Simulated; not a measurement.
# The potential step between two gates: Bi2Te2Se quintuple layer under bismuthene, AA'

Two oppositely charged gates put a neutral stack in a displacement field D. The voltage between them is D/ε₀ times an electrical distance, shorter than the real one because the stack screens.

How it was computed: unnamed code, plane waves with PAW datasets (the program's set soft_2), PBE-D3(BJ); isolated slab, charged sheets 4.5 Å from the outer atoms behind model barriers, atoms held. Voltages count from the uncharged case.

| run | D/ε₀ (V/nm) | step in an electron's potential, upper less lower gate (eV) |
| --- | --- | --- |
| run 1 | 0.000 | 0.000 |
| run 2 | 0.543 | 0.380 |
| run 3 | 1.086 | 0.758 |
| run 4 | 2.171 | 1.513 |
| run 5 | 4.343 | ? |

**Question.** What value belongs in the row marked “?”, and how far can the other rows tell?

A least-squares line through the 4 rows shown has slope 0.6967 and intercept 0.0009; no row lies more than 0.001 eV off it. The size of the slope, 0.697 nm, is the electrical distance; the sheets are 2.174 nm apart, and screening reaches beyond the outer atoms. At 4.343 it gives 0.6967 × 4.343 + 0.0009 = 3.027 eV, beyond the rows fitted. Rounding and scatter of the rows alone allow about ±0.003 eV there.

The run itself gives 3.019 eV: a miss of −0.008 eV, or 0.3 % of the value. Screening stays linear to within 1 % over this range.

**Limits.** The gates are model sheets, not atoms. Spin-orbit coupling is left out, which changes the bands of elements this heavy.

Wall times in the study that this comes from, which may hold more runs than are used here (PBE-D3(BJ), Bi4Te2Se, 7 atoms, cutoff 420 eV), all on 4 threads of Arm Neoverse V1, shared host:

| run | k-mesh | runs | wall time |
| --- | --- | --- | --- |
| cell relaxation | 12×12×1 | 1 | 5.9 min |
| SCF, bands and DOS | 42×42×1 | 3 | 10 to 11 min each |
| SCF and bands | 42×42×1 | 2 | 11 min each |
